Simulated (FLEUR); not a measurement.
# Magnetic state of PrSF from several starts

A self-consistent run ends on one state, which hangs on the start. Several orders of PrSF are started in FLEUR and their energies compared.

Main program and level: FLEUR MaX-R8.1; PBEsol with U = 7.5 eV on Pr f; all-electron FLAPW, Dirac cores, scalar-relativistic bands.

## Step 1: Starting point

The structure is tetragonal, space group P4/nmm (No. 129). The conventional cell has a = 3.963 Å, b = 3.963 Å, c = 6.927 Å, α = 90.00°, β = 90.00°, γ = 90.00°. Nearest to Pr lie 4 F at 2.54 Å and 5 S at 2.90 to 2.92 Å. Nearest to S lie 5 Pr at 2.90 to 2.92 Å. Nearest to F lie 4 Pr at 2.54 Å. Farther neighbours and most contacts between anions are not listed.

As a file:

```cif
data_structure
_symmetry_space_group_name_H-M 'P4/nmm:1'
_symmetry_Int_Tables_number 129
_cell_length_a 3.9627
_cell_length_b 3.9627
_cell_length_c 6.9273
_cell_angle_alpha 90.000
_cell_angle_beta 90.000
_cell_angle_gamma 90.000
_cell_volume 108.78
loop_
_atom_site_label
_atom_site_type_symbol
_atom_site_symmetry_multiplicity
_atom_site_Wyckoff_symbol
_atom_site_fract_x
_atom_site_fract_y
_atom_site_fract_z
_atom_site_occupancy
Pr1 Pr 2 c 0.50000 0.00000 0.23031 1
S1 S 2 c 0.50000 0.00000 0.64960 1
F1 F 2 a 0.00000 0.00000 0.00000 1
```

## Step 2: Start 1: ferro ++

The parallel start is the test of whether parallel moments hold. The U counters the self-interaction that shrinks the moments of a localised shell.

The file n_mmp_mat seeds the f occupations with whole cubic orbitals by Hund's first rule, so that the U acts from the first pass. inpgen writes inp.xml from crystal.txt; cutoffs, mixing, functional, smearing and local orbitals are then set in the file. The k list default-1 (kpts.xml, not shown) is a Γ-centred 6×6×6 mesh; where the ranks do not divide the number of points, some are split in two of half the weight.

Contents of inp.xml:

```
<?xml version="1.0" encoding="UTF-8" standalone="no"?>
<fleurInput fleurInputVersion="0.39">
   <comment>
      PrSF
   </comment>
   <calculationSetup>
      <cutoffs Kmax="3.6" Gmax="10.8" GmaxXC="10.8" numbands="0"/>
      <scfLoop itmax="130" minDistance="0.0001" maxIterBroyd="15" imix="Anderson" alpha="0.05" precondParam="0.0" spinf="2.0" sdNocoIR="T"/>
      <coreElectrons ctail="T" frcor="F" kcrel="0" coretail_lmax="0"/>
      <xcFunctional name="PBEs" relativisticCorrections="F"/>
      <magnetism jspins="2"/>
      <soc l_soc="F" theta="0.0" phi="0.0" spav="F"/>
      <expertModes spex="0" secvar="F"/>
      <geometryOptimization l_f="F" forcealpha="1.0" forcemix="BFGS" epsdisp="0.00001" epsforce="0.00001"/>
      <ldaU l_linMix="F" mixParam="0.05" spinf="1.0"/>
   </calculationSetup>
   <cell>
      <bzIntegration valenceElectrons="52.0" mode="hist" fermiSmearingEnergy="0.00110248">
         <kPointListSelection listName="default-1"/>
         <xi:include xmlns:xi="http://www.w3.org/2001/XInclude" href="kpts.xml"> </xi:include>
      </bzIntegration>
      <xi:include xmlns:xi="http://www.w3.org/2001/XInclude" href="sym.xml"> </xi:include>
      <bulkLattice scale="1.0">
         <bravaisMatrix>
            <row-1>    7.4884177139524191     0.0000000000000000     0.0000000000000000</row-1>
            <row-2>    0.0000000000000000     7.4884177139524191     0.0000000000000000</row-2>
            <row-3>    0.0000000000000000     0.0000000000000000    13.0906997829415790</row-3>
         </bravaisMatrix>
      </bulkLattice>
   </cell>
   <atomSpecies>
      <species name="Praseodymi2.001" element="Pr" atomicNumber="59">
         <mtSphere radius="2.8" gridPoints="925" logIncrement="0.014"/>
         <atomicCutoffs lmax="10" lnonsphr="8"/>
         <electronConfig flipSpins="F">
            <coreConfig>(1s1/2) (2s1/2) (2p1/2) (2p3/2) (3s1/2) (3p1/2) (3p3/2) (4s1/2) (3d3/2) (3d5/2) (4p1/2) (4p3/2) (4d3/2) (4d5/2)</coreConfig>
            <valenceConfig>(5s1/2) (5p1/2) (5p3/2) (6s1/2) (4f5/2) (4f7/2)</valenceConfig>
            <stateOccupation state="(4f5/2)" spinUp="0.7862142857143" spinDown="0.4995"/>
            <stateOccupation state="(4f7/2)" spinUp="1.7142857142857" spinDown="0.0"/>
         </electronConfig>
         <energyParameters s="6" p="6" d="5" f="4"/>
         <ldaU l="3" U="7.5" J="0.0" l_amf="F"/>
         <lo type="SCLO" l="0" n="5" eDeriv="0"/>
         <lo type="SCLO" l="1" n="5" eDeriv="0"/>
      </species>
      <species name="Sulfur (S)" element="S" atomicNumber="16">
         <mtSphere radius="2.55" gridPoints="843" logIncrement="0.014"/>
         <atomicCutoffs lmax="10" lnonsphr="8"/>
         <electronConfig flipSpins="F">
            <coreConfig>(1s1/2) (2s1/2) (2p1/2) (2p3/2)</coreConfig>
            <valenceConfig>(3s1/2) (3p1/2) (3p3/2)</valenceConfig>
            <stateOccupation state="(3p1/2)" spinUp="0.666667" spinDown="0.666667"/>
            <stateOccupation state="(3p3/2)" spinUp="1.333333" spinDown="1.333333"/>
         </electronConfig>
         <energyParameters s="3" p="3" d="3" f="4"/>
      </species>
      <species name="Fluorine (F)" element="F" atomicNumber="9">
         <mtSphere radius="1.69" gridPoints="559" logIncrement="0.019"/>
         <atomicCutoffs lmax="6" lnonsphr="4"/>
         <electronConfig flipSpins="F">
            <coreConfig>(1s1/2)</coreConfig>
            <valenceConfig>(2s1/2) (2p1/2) (2p3/2)</valenceConfig>
            <stateOccupation state="(2p1/2)" spinUp="0.833333" spinDown="0.833333"/>
            <stateOccupation state="(2p3/2)" spinUp="1.666667" spinDown="1.666667"/>
         </electronConfig>
         <energyParameters s="2" p="2" d="3" f="4"/>
      </species>
   </atomSpecies>
   <atomGroups>
      <atomGroup species="Praseodymi2.001">
         <relPos label="                   1">1.000/4.000 -1.000/4.000 .2303100000</relPos>
         <relPos label="                   2">-1.000/4.000 1.000/4.000 -.2303100000</relPos>
         <force calculate="T" relaxXYZ="TTT"/>
      </atomGroup>
      <atomGroup species="Sulfur (S)">
         <relPos label="                   3">1.000/4.000 -1.000/4.000 -.3504000000</relPos>
         <relPos label="                   4">-1.000/4.000 1.000/4.000 .3504000000</relPos>
         <force calculate="T" relaxXYZ="TTT"/>
      </atomGroup>
      <atomGroup species="Fluorine (F)">
         <relPos label="                   5">-1.000/4.000 -1.000/4.000 .0000000000</relPos>
         <relPos label="                   6">1.000/4.000 1.000/4.000 .0000000000</relPos>
         <force calculate="T" relaxXYZ="TTT"/>
      </atomGroup>
   </atomGroups>
   <output dos="F" band="F" slice="F">
      <bandDOS minEnergy="-.5*Htr" maxEnergy="0.5*Htr" sigma="0.015" storeEVData="T"/>
      <plotting iplot="0" polar="F">
         <plot TwoD="T" vec1="  1.0  0.0  0.0" vec2="  0.0  1.0  0.0" vec3="  0.0  0.0  1.0" zero="  0.0  0.0  0.0" file="plot"/>
      </plotting>
      <moessbauerParams electricFieldGradient="F" isomerShift="F" coreHyperfine="F" valenceHyperfine="F"/>
   </output>
</fleurInput>
```

Contents of crystal.txt:

```
PrSF
&input film=F cartesian=F /
3.96270000000  0.00000000000  0.00000000000
0.00000000000  3.96270000000  0.00000000000
0.00000000000  0.00000000000  6.92730000000
1.8897261246
1.0 1.0 1.0

6
59 0.50000000000  0.00000000000  0.23031000000 : 2.001
59 0.00000000000  0.50000000000  0.76969000000 : 2.001
16 0.50000000000  0.00000000000  0.64960000000
16 0.00000000000  0.50000000000  0.35040000000
9 0.00000000000  0.00000000000  0.00000000000
9 0.50000000000  0.50000000000  0.00000000000

&kpt div1=6 div2=6 div3=6 gamma=T /
```

Launch:

```sh
$ OMP_NUM_THREADS=1 inpgen -f crystal.txt > inpgen.log  # inp.xml is then edited as shown
$ OMP_NUM_THREADS=1 mpirun -n 4 fleur_MPI > fleur.log
```

The log of the run:

```text
Welcome to FLEUR        (www.flapw.de)
      MaX-Release 8.1          (www.max-centre.eu)

 ========== k-point set info ==========
 Selected k-point list: default-1
 k-point list type: mesh
 6 x 6 x 6
 Number of k points: 40

 ------------Calculation Setup---------------------------
 Number of MPI-tasks      :            4
 Number of PE/node        :            4
 Number of OMP-threads    :            1
 k-points in parallel     :            4
 pe's per k-point         :            1
 No of k-point loops      :           10
 Eigenvalue solver        :       lapack
 Number of basis functions:          647
 Approximate size of matrices (H+S) per k-point:         0.006 GB
 --------------------------------------------------------
 Iteration:     1   Distance:      27.83244120 me/bohr^3
 Iteration:     2   Distance:      25.68006604 me/bohr^3
 Iteration:     3   Distance:      18.89229886 me/bohr^3
 Iteration:     4   Distance:      15.23954726 me/bohr^3
 Iteration:     5   Distance:       5.67033739 me/bohr^3
 Iteration:     6   Distance:       2.16912320 me/bohr^3
 Iteration:     7   Distance:       0.95218636 me/bohr^3
 Iteration:     8   Distance:       0.79524796 me/bohr^3
 Iteration:     9   Distance:       0.37771243 me/bohr^3
 Iteration:    10   Distance:       0.07871331 me/bohr^3
 Iteration:    11   Distance:       0.04972545 me/bohr^3
 Iteration:    12   Distance:       0.01925429 me/bohr^3
 Iteration:    13   Distance:       0.01005702 me/bohr^3
 Iteration:    14   Distance:       0.00286987 me/bohr^3
 Iteration:    15   Distance:       0.00081283 me/bohr^3
 Iteration:    16   Distance:       0.00077883 me/bohr^3
 Iteration:    17   Distance:       0.00052845 me/bohr^3
 Iteration:    18   Distance:       0.00017625 me/bohr^3
 Iteration:    19   Distance:       0.00008647 me/bohr^3

 ********************************************************************
 Run finished successfully
 Stop message:
   all done
 ********************************************************************

--- out.xml (last complete iteration) ---
<iteration numberForCurrentRun="   19" overallNumber="   19">
         [... left out ...]
         <bandgap value="1.2174681241" units="eV"/>
         <sumValenceSingleParticleEnergies value="-6.9103202910" units="Htr"/>
         <FermiEnergy value="0.2749665749" units="Htr"/>
         <valenceDensity>
            <mtCharges spin="1">
               <mtCharge atomType="1" total="6.3213935" s="1.0356356" p="2.9160412" d="0.3249687" f="2.0336540"/>
               <mtCharge atomType="2" total="2.7656507" s="0.8629216" p="1.8736511" d="0.0224818" f="0.0046728"/>
               <mtCharge atomType="3" total="3.2250335" s="0.9029809" p="2.3183050" d="0.0031912" f="0.0004643"/>
            </mtCharges>
            <mtCharges spin="2">
               <mtCharge atomType="1" total="4.3165647" s="1.0331743" p="2.9065245" d="0.3060655" f="0.0596977"/>
               <mtCharge atomType="2" total="2.7877021" s="0.8643892" p="1.8958441" d="0.0213728" f="0.0043991"/>
               <mtCharge atomType="3" total="3.2320144" s="0.9032632" p="2.3254585" d="0.0028291" f="0.0003905"/>
            </mtCharges>
            <spinDependentCharge spin="1" total="28.0000000" interstitial="3.3758448" mtSpheres="24.6241552"/>
            <spinDependentCharge spin="2" total="24.0000000" interstitial="3.3274375" mtSpheres="20.6725625"/>
            <totalCharge value="52.0000000000"/>
         </valenceDensity>
         [... left out ...]
         <allElectronCharges>
            <spinDependentCharge spin="1" total="86.0000000" interstitial="3.3759320" mtSpheres="82.6240680"/>
            <spinDependentCharge spin="2" total="82.0000000" interstitial="3.3275295" mtSpheres="78.6724705"/>
            <totalCharge value="167.9999999650"/>
         </allElectronCharges>
         <magneticMomentsInMTSpheres units="muBohr">
            <globalMagMoment atomType="1" vec="0.00000   0.00000   2.00483"/>
            <localMagMoment atomType="1" vec="0.00000   0.00000   2.00483"/>
            <globalMagMoment atomType="2" vec="0.00000   0.00000  -0.02205"/>
            <localMagMoment atomType="2" vec="0.00000   0.00000  -0.02205"/>
            <globalMagMoment atomType="3" vec="0.00000   0.00000  -0.00698"/>
            <localMagMoment atomType="3" vec="0.00000   0.00000  -0.00698"/>
         </magneticMomentsInMTSpheres>
         <moessbauerParams unitsHFF="kG" unitsIS="e/bohr^3" unitsEFG="Htr/bohr^2">
         </moessbauerParams>
         <totalEnergy value="   -19475.4341582627" units="Htr">
            <sumOfEigenvalues value="   -11942.2627557940">
               <coreElectrons value="-11935.3524355030"/>
               <valenceElectrons value="-6.9103202910"/>
            </sumOfEigenvalues>
            <densityCoulombPotentialIntegral value="-32163.7662192859"/>
            <densityEffectivePotentialIntegral value="-32816.4768211553"/>
            <chargeDenXCDenIntegral value="-496.7024782346"/>
            <FockExchangeEnergyValence value="0.0000000000"/>
            <FockExchangeEnergyCore value="0.0000000000"/>
            <atomTypeDependentContributions atomType="1">
               <electronNucleiInteractionDifferentMTs value="22504.0159470416"/>
               <MadelungTerm value="-64.2599229457"/>
            </atomTypeDependentContributions>
            <atomTypeDependentContributions atomType="2">
               <electronNucleiInteractionDifferentMTs value="951.2775969828"/>
               <MadelungTerm value="-8.7046270881"/>
            </atomTypeDependentContributions>
            <atomTypeDependentContributions atomType="3">
               <electronNucleiInteractionDifferentMTs value="237.4043159411"/>
               <MadelungTerm value="-5.9431645393"/>
            </atomTypeDependentContributions>
            <dftUCorrection value="-0.5429387920"/>
            <tkbTimesEntropy value="0.0000000000"/>
            <freeEnergy value="-19475.4341582627"/>
            <extrapolationTo0K value="-19475.4341582627"/>
         </totalEnergy>
         <ldaUDensityMatrix>
            <densityMatrixFor spin="1" atomType="1" uIndex="1" l="3" U="7.50000000" J="0.00000000">
               (+0.00976,+0.00000) (+0.00000,+0.00000) (+0.00000,+0.00000) (+0.00000,+0.00000) (-0.00415,+0.00000) (+0.00000,+0.00000) (+0.00000,+0.00000)
               (+0.00000,+0.00000) (+0.99215,+0.00000) (+0.00000,+0.00000) (+0.00000,+0.00000) (+0.00000,+0.00000) (+0.00179,+0.00000) (+0.00000,+0.00000)
               (+0.00000,+0.00000) (+0.00000,+0.00000) (+0.00784,+0.00000) (+0.00000,+0.00000) (+0.00000,+0.00000) (+0.00000,+0.00000) (-0.00415,+0.00000)
               (+0.00000,+0.00000) (+0.00000,+0.00000) (+0.00000,+0.00000) (+0.01416,+0.00000) (+0.00000,+0.00000) (+0.00000,+0.00000) (+0.00000,+0.00000)
               (-0.00415,+0.00000) (+0.00000,+0.00000) (+0.00000,+0.00000) (+0.00000,+0.00000) (+0.00784,+0.00000) (+0.00000,+0.00000) (+0.00000,+0.00000)
               (+0.00000,+0.00000) (+0.00179,+0.00000) (+0.00000,+0.00000) (+0.00000,+0.00000) (+0.00000,+0.00000) (+0.99215,+0.00000) (+0.00000,+0.00000)
               (+0.00000,+0.00000) (+0.00000,+0.00000) (-0.00415,+0.00000) (+0.00000,+0.00000) (+0.00000,+0.00000) (+0.00000,+0.00000) (+0.00976,+0.00000)
            </densityMatrixFor>
            <densityMatrixFor spin="2" atomType="1" uIndex="1" l="3" U="7.50000000" J="0.00000000">
               (+0.00846,+0.00000) (+0.00000,+0.00000) (+0.00000,+0.00000) (+0.00000,+0.00000) (-0.00345,+0.00000) (+0.00000,+0.00000) (+0.00000,+0.00000)
               (+0.00000,+0.00000) (+0.00867,+0.00000) (+0.00000,+0.00000) (+0.00000,+0.00000) (+0.00000,+0.00000) (+0.00147,+0.00000) (+0.00000,+0.00000)
               (+0.00000,+0.00000) (+0.00000,+0.00000) (+0.00689,+0.00000) (+0.00000,+0.00000) (+0.00000,+0.00000) (+0.00000,+0.00000) (-0.00345,+0.00000)
               (+0.00000,+0.00000) (+0.00000,+0.00000) (+0.00000,+0.00000) (+0.01165,+0.00000) (+0.00000,+0.00000) (+0.00000,+0.00000) (+0.00000,+0.00000)
               (-0.00345,+0.00000) (+0.00000,+0.00000) (+0.00000,+0.00000) (+0.00000,+0.00000) (+0.00689,+0.00000) (+0.00000,+0.00000) (+0.00000,+0.00000)
               (+0.00000,+0.00000) (+0.00147,+0.00000) (+0.00000,+0.00000) (+0.00000,+0.00000) (+0.00000,+0.00000) (+0.00867,+0.00000) (+0.00000,+0.00000)
               (+0.00000,+0.00000) (+0.00000,+0.00000) (-0.00345,+0.00000) (+0.00000,+0.00000) (+0.00000,+0.00000) (+0.00000,+0.00000) (+0.00846,+0.00000)
            </densityMatrixFor>
         </ldaUDensityMatrix>
         <ldaUDensityMatrixConvergence>
            <distance spin="1" distance="0.000000"/>
            <distance spin="2" distance="0.000000"/>
         </ldaUDensityMatrixConvergence>
         <densityConvergence units="me/bohr^3">
            <chargeDensity spin="1" distance="0.0000549834"/>
            <chargeDensity spin="2" distance="0.0000535920"/>
            <overallChargeDensity distance="0.0000864740"/>
            <spinDensity distance="0.0000656719"/>
         </densityConvergence>
      </iteration>
```

The job ended after 70 s (4 MPI ranks of Arm Neoverse V1, shared host; peak memory 0.35 GiB).

Spin moment in the muffin-tin sphere by atom:

```tsv
atom	spin moment in the muffin-tin sphere (μB)
Pr1	2.00
Pr2	2.00
S3	-0.02
S4	-0.02
F5	-0.01
F6	-0.01
```

This step gave:

```
free energy                                                       : -529953.5612 eV
program's band gap on this mesh (in a metal only a level spacing) : 1.217 eV
magnetization                                                     : 4 μB
final state                                                       : ferromagnetic
```

After 19 cycles the largest moment stands at 2.00 μB.

[end of part 1 of 3]

[Logs and program files are shortened in this print: banners, set-up blocks, solver, clock and traceback lines can be left out without a mark of their own.]

[Logs are printed without paths, hosts, clocks, repeated set-up lines and the standing remarks that a program may print on its own settings, such as how far it seeks lower states.]

[Hosts, paths, dates, database ids (printed as entryN), source tags and the programs' standing remarks are cut or masked in the printed files.]

[Where a cell is said to come from a database of computed structures, the database is the Materials Project.]
